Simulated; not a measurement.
# Calculated records

```
The stack of 2H-MoS2 under 2H-MoSSe, shifted by a third of the diagonal between 
1.0
     3.18438    0.00000    0.00000
    -1.59219    2.75775    0.00000
     0.00000    0.00000   49.02356
S Mo Se
3 2 1
Direct
  0.33333 0.66667 0.40491
  0.33333 0.66667 0.46837
  0.66667 0.33333 0.59509
  0.00000 0.00000 0.43667
  0.33333 0.66667 0.56360
  0.66667 0.33333 0.52852
# method: plane-wave DFT, PBE-D3(BJ), built-in PAW (and 1 further level or step)
# program: unnamed code
# settings of one run: cutoff 420 eV, 30×30×1 k-mesh, Fermi-Dirac occupations, smearing width 0.05 eV, 2 layers, stack of 2H-MoS2 under 2H-MoSSe, shifted by a third of the diagonal, gates two, opposite, displacement field 0, distance from the layer to a gate 6 Å
# cost: 8 runs, 21 min in all on 4 threads of Arm Neoverse V1, shared host (the runs of this entry)
# notes: The program’s warnings: xc potential rough in thin density. Spin-orbit coupling is left out, which matters for the bands of elements this heavy.
# gap with uncharged gates: 0.970 eV
# electrostatic distance between the gates: 10.8 Å
# geometric distance between the gates: 21.3 Å
# gap at 4.34 V/nm: 0.722 eV
```

[Logs are printed without paths, hosts, clocks, repeated set-up lines and the standing remarks that a program may print on its own settings, such as how far it seeks lower states.]

[Hosts, paths, dates, database ids (printed as entryN), source tags and the programs' standing remarks are cut or masked in the printed files.]

[Maps of the electrostatic potential energy from the program leave out the sawtooth potential of an applied field or a dipole correction, so their vacuum need not be flat; planar profiles and work functions include it.]
